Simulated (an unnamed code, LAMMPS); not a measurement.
# Glassy 43SiO2-29B2O3-14K2O-14Al2O3 (mol %) (81 atoms): cheaper and dearer calculations compared, part 3 of 3

Aim: see how far forces, energy, pressure and gap of glassy 43SiO2-29B2O3-14K2O-14Al2O3 (mol %) (81 atoms) move when the settings change, and what each change costs. A setting counts as converged where the r.m.s. difference of forces stays under 1 % of the r.m.s. force.

unnamed code; Kohn-Sham DFT, PBE, PAW (set soft_2), plane waves.

The cell: 9 Si, 12 B, 6 K, 6 Al and 48 O. The quench rate of 10 K/ps is many orders above laboratory rates. The network of bonds at the start is that of the classical potential that made the cell. Only the Γ point is sampled in the main run, in a cell whose shortest periodic width is 10 Å.

So far. Step 7 (Cutoff 600 eV): Forces differ from the reference by 0.84 meV/Å r.m.s., 0.081 % of their size, well within a tolerance of 1 %; the energy by -3.8 meV/atom. Step 8 (Another setting: basis.ecutwfc = "600 eV" and …): Forces differ from the reference by 9.7 meV/Å r.m.s., 0.94 % of their size; the pressure by -1.4 GPa.

### Step 10. What the reference run shows

The comparisons rest on this run, so its electronic structure is set out here.

Neighbours are counted within 1.83 Å (O-B), 2.12 Å (O-Si), 2.23 Å (O-Al), 3.58 Å (O-K), cutoffs set anew for this text.

Length of the force by element and coordination:

```
element  coordination  atoms  mean length of the force (eV/Å)  spread  least   most
     Al           all      6                             1.79   0.963  0.620   3.10
      B           all     12                             1.94   0.920  0.397   3.83
      B             3     10                             2.07   0.948  0.397   3.83
      B             4      2                             1.24  0.0486   1.20   1.29
      K           all      6                             1.15   0.435  0.471   1.71
      K             7      3                             1.23   0.418  0.691   1.71
      K             8      1                             1.51       0   1.51   1.51
      K             9      1                             1.20       0   1.20   1.20
      K            10      1                            0.471       0  0.471  0.471
      O           all     48                             1.54   0.587  0.451   2.84
      O             2     12                             1.33   0.477  0.668   2.56
      O             3     24                             1.67   0.551  0.619   2.84
      O             4     10                             1.46   0.680  0.451   2.79
      O             5      2                             1.71   0.650   1.06   2.36
     Si           all      9                             2.06   0.587   1.33   3.03
```

Löwdin charges by element and coordination (they lack the spilled electrons, 0.051 e an atom on average):

```
element  coordination  atoms  mean charge (e)  spread   least    most
     Al           all      6             1.34   0.041    1.29    1.40
      B           all     12            0.611  0.0199   0.573   0.644
      B             3     10            0.617  0.0162   0.596   0.644
      B             4      2            0.582  0.0086   0.573   0.591
      K           all      6            0.900  0.0118   0.880   0.918
      K             7      3            0.904  0.0099   0.896   0.918
      K             8      1             0.91       0    0.91    0.91
      K             9      1            0.880       0   0.880   0.880
      K            10      1            0.900       0   0.900   0.900
      O           all     48           -0.674   0.120  -0.890  -0.453
      O             2     12           -0.680   0.102  -0.831  -0.555
      O             3     24           -0.661   0.132  -0.866  -0.453
      O             4     10           -0.696   0.117  -0.890  -0.463
      O             5      2           -0.686  0.0261  -0.712  -0.660
     Si           all      9             1.75  0.0222    1.72    1.79
```

Bader charges by element and coordination:

```
element  coordination  atoms  mean Bader charge (e)  spread  least   most
     Al           all      6                   2.54  0.0096   2.52   2.55
      B           all     12                   2.36  0.0138   2.34   2.40
      B             3     10                   2.36  0.0084   2.34   2.38
      B             4      2                   2.39  0.0068   2.38   2.40
      K           all      6                  0.883   0.014  0.856  0.900
      K             7      3                  0.877  0.0155  0.856  0.894
      K             8      1                   0.88       0   0.88   0.88
      K             9      1                  0.900       0  0.900  0.900
      K            10      1                  0.889       0  0.889  0.889
      O           all     48                  -1.63  0.0271  -1.70  -1.57
      O             2     12                  -1.63  0.0174  -1.65  -1.60
      O             3     24                  -1.63  0.0299  -1.67  -1.57
      O             4     10                  -1.64  0.0267  -1.70  -1.60
      O             5      2                  -1.65  0.0022  -1.66  -1.65
     Si           all      9                   3.28  0.0108   3.26   3.30
```

States in the cell by windows of 1 eV, zero at the Fermi level; the larger projections on atomic orbitals stand beside the total:

```
from (eV)  to (eV)  total   O p  B p
      -10       -9   16.1  11.6  0.9
       -9       -8   25.5  18.6  2.5
       -8       -7   25.9  19.1  2.9
       -7       -6   25.3  19.3  2.9
       -6       -5   36.4  30.8  1.6
       -5       -4   47.2  42.9  1.0
       -4       -3   50.6  47.5  0.6
       -3       -2   34.3  32.8  0.3
       -2       -1    8.7   8.4  0.1
       -1        1    0.0   0.0  0.0
        1        2    2.0   0.1  0.0
        2        3    4.1   0.3  0.1
        3        4   18.9   1.5  2.6
        4        5   30.7   3.4  7.6
```

The curve was stored every 0.100 eV, coarse against its broadening of 0.08 eV, so these counts are rough.

Between -26 and -10 eV lie 150 more states.

The levels nearest the highest filled one (over half full), pooled over k-points and spins:

```
level less the highest filled one (eV)  occupation
                                -0.718           2
                                -0.665           2
                                -0.509           2
                                -0.451           2
                                -0.276           2
                                     0           2
                                  2.80           0
                                  3.89           0
                                  4.07           0
                                  4.47           0
                                  4.67           0
                                  4.71           0
```

ELF in the ac plane at fractional y = 0.795, with atoms of Si and B and Al and O within 0.2 Å of it. It is the smooth field of the valence electrons, not physical close to the nuclei.

Ten even steps from '0' (0.00) to '9' (0.86), each cell a mean:
```
00111001100000000122210000001
31121000001332000000000000245
52111000003553100000122000367
31000000003542000014787300256
00023210001210000148999720012
01588641000000000158988842110
38999862001100000147999842210
49857961036641000014677312210
38978951389984100000123577520
16899622797896211000015988850
01453001896797222100027956972
00000000698995145420027989961
00011000256652267641014788631
31123211011111245520011222245
75334321000122211100244211488
88512320000244310002577511798
89611321000245420003677522799
86347876300022200001344311589
41169899830000000122111000135
00279899840000002578752000000
00168998520000014898885100100
00024543100000026996786101221
00001110000000015899984002321
00000000110000002578752001100
```
Columns run along a (10.2 Å), rows up along c (10.2 Å). Atoms in or near the plane, at fractional coordinates: Si at (0.85, 0.39), B at (0.13, 0.32), Al at (0.21, 0.53), O at (0.67, 0.10), O at (0.85, 0.55), O at (0.37, 0.57), O at (0.12, 0.66).

Valence density in the ac plane at fractional y = 0.795, with atoms of Si and B and Al and O within 0.2 Å of it. It is the smooth field of the valence electrons, not physical close to the nuclei.

Ten steps, logarithmic in the rise over the least value, from '_' (0.0 e/Å³) to '@' (6.2 e/Å³), each cell a mean:
```
..........................__________........________......
--::::::....____....::::::..________________________..::--
==--::::..________..::----::..__________......____..::--==
--::::....________..::----::..________::------::....::--==
::..::::::..________........________..--**##**==::::::::--
::::======::..____________________..::==##%%%%**==--::::::
--++**%%##++--..____________________::==**%%##**++==--::::
--++%%@@@@##==::..::::::::..________..::==++++++====--::..
::++%%@@@@**==::--++****==::............::--==++****==::..
..--++****++----++##@@@@##==::::::....__..::==##%%%%**--..
....::----::..--++%%@@@@##++------::......::++%%@@@@##==..
____..::::....::==**####**==--======::....::==##%%%%**==..
......::----::::::--======----++++==--......--==**++==--..
--::::--====--::::....::::----====--::....::::------------
++======++++--::..__....::::--::::::....::------::::==++**
%%**++++++++--::..____..::::::::......::--======----++##%%
%%**++======--::..____....::::..____..::--======----++##%%
++======++**++==::______......______....::----::::::--==**
::::::==##%%%%**--..______________..::::--::::....__..::::
__..::==##@@%%**--..____________..::==++++==::..__________
____..--++****==::..____________::==##@@%%**==....__..____
____..::------::..______________::++%%@@@@##==::..........
______............______________..--**%%##++--......::....
....................______________..--====--..............
```
Columns run along a (10.2 Å), rows up along c (10.2 Å). Atoms in or near the plane, at fractional coordinates: Si at (0.85, 0.39), B at (0.13, 0.32), Al at (0.21, 0.53), O at (0.67, 0.10), O at (0.85, 0.55), O at (0.37, 0.57), O at (0.12, 0.66).

Mean Löwdin charges: Al +1.34, B +0.61, K +0.90, O -0.67, Si +1.75 e (they miss 0.96 % of the electrons, so they add up to more than the cell's charge). Mean Bader charges: Al +2.54, B +2.36, K +0.88, O -1.63, Si +3.28 e.

### Step 11. Local order

Bonds and neighbours are counted at the geometry of the runs.

Density 2.40 g/cm³, 13.21 Å³ an atom.

Pair distribution functions g(r), in bins of 0.2 Å:

```
r (Å)  total   O-O   O-B   O-Si  O-Al   O-K   B-B
 1.30   1.38  0.00  7.80   0.00  0.00  0.00  0.00
 1.50   1.22  0.00  6.37   0.80  0.00  0.00  0.00
 1.70   2.40  0.00  0.00  12.36  8.88  0.00  0.00
 1.90   0.23  0.00  0.00   0.00  2.64  0.00  0.00
 2.10   0.00  0.00  0.00   0.00  0.00  0.00  0.00
 2.30   0.56  1.46  0.14   0.00  0.00  0.00  0.00
 2.50   0.73  1.85  0.11   0.00  0.00  0.00  0.00
 2.70   1.25  2.54  0.19   0.00  0.21  0.80  3.21
 2.90   0.89  1.50  0.36   0.00  0.00  0.86  0.71
 3.10   1.05  1.08  1.01   0.61  0.63  1.98  0.00
 3.30   0.99  0.68  1.22   0.53  0.93  1.91  2.73
 3.50   1.03  0.66  1.76   1.04  1.31  1.48  0.00
 3.70   1.20  0.73  1.62   2.18  1.18  0.87  0.85
 3.90   1.18  0.75  1.46   1.64  1.36  0.98  1.16
 4.10   1.29  0.72  1.50   1.88  1.49  1.06  1.07
 4.30   0.97  0.76  0.72   1.69  1.28  1.04  0.94
 4.50   0.90  0.94  0.65   0.83  1.23  0.94  1.44
 4.70   0.97  1.34  0.74   0.58  0.40  1.00  1.33
 4.90   0.89  1.12  0.78   0.58  0.62  0.81  0.74
```

Bonds by pair of elements; cutoffs follow the first minimum of g(r), held within bounds set by covalent radii, and pairs that aren't listed don't count as bonded (cutoffs were set anew for this text, so counts can differ from the run's own analysis):

```
pair A-B  cutoff (Å)  bonds  mean length (Å)  spread (Å)  shortest (Å)  B about A  A about B
     O-B        1.83     38             1.41        0.04          1.36      0.792       3.17
    O-Si        2.12     36             1.64       0.031          1.58       0.75          4
    O-Al        2.23     24             1.75        0.05          1.66        0.5          4
     O-K        3.58     48             3.20       0.228          2.63          1          8
```

How many atoms have how many bonded neighbours:

```
element  mean   2   3   4  5  7  8  9  10
     Al     4   0   0   6  0  0  0  0   0
      B  3.17   0  10   2  0  0  0  0   0
      K     8   0   0   0  0  3  1  1   1
      O  3.04  12  24  10  2  0  0  0   0
     Si     4   0   0   9  0  0  0  0   0
```

Oxygen atoms by the number of network formers (Si, P, Ge, B, Al, As, Ga) bound to them:

```
network formers bound to O  O atoms  per cent
                         0        0         0
                         1        0         0
                         2       46      95.8
                         3        2       4.2
```

Network units: each former by its oxygen neighbours and how many of them bridge to another former:

```
former  O neighbours  bridging O  atoms
    Si             4           4      9
     B             3           3     10
     B             4           4      2
    Al             4           4      6
```

Rings of the network by King's shortest-path rule, up to 12 atoms, one path for each pair of neighbours; H, halogens, alkali and alkaline-earth atoms are left out, and the last column divides by all other atoms, bonded or not:

```
ring size (atoms)  rings  per network atom
                4      1             0.013
                8      4             0.053
               10     12              0.16
               12      7             0.093
```

With the cutoffs above, all Al atoms have 4, 83 % of B atoms have 3, 50 % of K atoms have 7 and 50 % of O atoms have 3 bonded neighbours. 96 % of the oxygens bridge two formers (Si, B and Al) and 0 % are non-bridging; 4 % join three. The commonest B unit has 3 oxygens, 3 of them shared with other formers (10 of 12 atoms). Rings of 10 atoms are the most common (50 % of those counted); sizes run from 4 to 12, where the search stops.

A closer look about O56, whose charge lies farthest from its element's mean: 8 atoms, nearest first, numbered in the order of the input, with positions taken from that point.

```
atom      x      y      z  distance (Å)  bonds  Löwdin charge (e)     Fx     Fy  Fz (eV/Å)
 O56   0.00   0.00   0.00          0.00      3              -0.45   0.99   0.36      -2.49
 B14  -0.03   0.90  -1.09          1.42      3               0.64  -2.40  -0.17       2.15
 B19  -0.65  -0.14   1.34          1.50      4               0.57  -0.86   0.40      -0.73
 O55  -0.07   0.92   2.19          2.37      4              -0.71  -0.12   0.61       0.65
 O48  -1.17   1.72  -1.18          2.39      2              -0.60   1.53   0.32       0.88
 O43  -2.08   0.06   1.33          2.47      2              -0.63  -0.39   0.58      -0.20
 O62  -0.31  -1.37   2.04          2.48      4              -0.77   0.71  -1.13       0.55
 O76   0.90   1.01  -2.10          2.50      3              -0.59   1.23  -0.17      -1.02
```

The column of bonds counts only the pairs O-B within 1.83 Å, O-Si within 2.12 Å, O-Al within 2.23 Å, O-K within 3.58 Å; other neighbours, such as metal atoms beside each other in a compound, aren't counted, and periodic images can show an atom twice.

### Step 12. Summary of results

| Property | Result |
| --- | --- |
| free energy per atom | -584.7071 eV/atom |
| pressure | -1.103 GPa |
| r.m.s. force component | 1.036 eV/Å |
| gap (highest filled to lowest empty level) | 2.8 eV |
| wall time of the 6 DFT runs | 8 min |

What this shows: Tightening the reference moves its forces by 0.081 % with a cutoff of 600 eV and 0.55 % with the k-mesh 2×2×2, within the tolerance. Of the other numerical variants, support functions low (0.100 %) stays within 1 % of the reference. The change to own harder PAW set (930 eV) moves the forces by 5.7 meV/Å r.m.s. (0.55 %). Left aside here: basis.ecutwfc = "600 eV" and hamiltonian.dispersion = "d3bjatm" (9.7 meV/Å). Differences between support functions and plane waves include what basis error the plane-wave run still has.

Filled and empty levels are parted by 2.80 eV (at Γ alone); a semilocal functional tends to put such gaps too low. In a disordered cell it changes from sample to sample, and tail or defect levels can set it. With the cutoffs above, all Al atoms have 4, 83 % of B atoms have 3, 50 % of K atoms have 7 and 50 % of O atoms have 3 bonded neighbours. 96 % of the oxygens bridge two formers (Si, B and Al) and 0 % are non-bridging; 4 % join three.

Caveats: The force components of 1.0 eV/Å r.m.s. come partly from thermal motion and partly from the difference between the classical potential and DFT. The pressure of a single frame lacks the kinetic term.

Wall times in the study that this comes from, which may hold more runs than are used here (K2Al2Si3B4O16, 81 atoms), on shared hosts:

| program | run | level | k-mesh | cutoff | hardware | wall time |
| --- | --- | --- | --- | --- | --- | --- |
| unnamed code | SCF and DOS | PBE | 1×1×1 | 420 eV | 4 threads of Arm Neoverse V2 | 3 min |
| unnamed code | SCF and DOS | PBE | 1×1×1 | 930 eV | 4 threads of Arm Neoverse V2 | 45 s |
| unnamed code | SCF and DOS | PBE, low-accuracy support functions | 1×1×1 | 420 eV | 4 threads of Arm Neoverse V2 | 1.9 min |
| unnamed code | SCF and DOS | PBE | 2×2×2 | 420 eV | 4 threads of Arm Neoverse V2 | 1.7 min |
| unnamed code | SCF and DOS | PBE | 1×1×1 | 600 eV | 4 threads of Arm Neoverse V2 | 20 s |
| unnamed code | SCF and DOS | PBE+D3(BJ) | 1×1×1 | 600 eV | 4 threads of Arm Neoverse V2 | 20 s |

[Logs are printed without paths, hosts, clocks, repeated set-up lines and the standing remarks that a program may print on its own settings, such as how far it seeks lower states.]

[Hosts, paths, dates, database ids (printed as entryN), source tags and the programs' standing remarks are cut or masked in the printed files.]
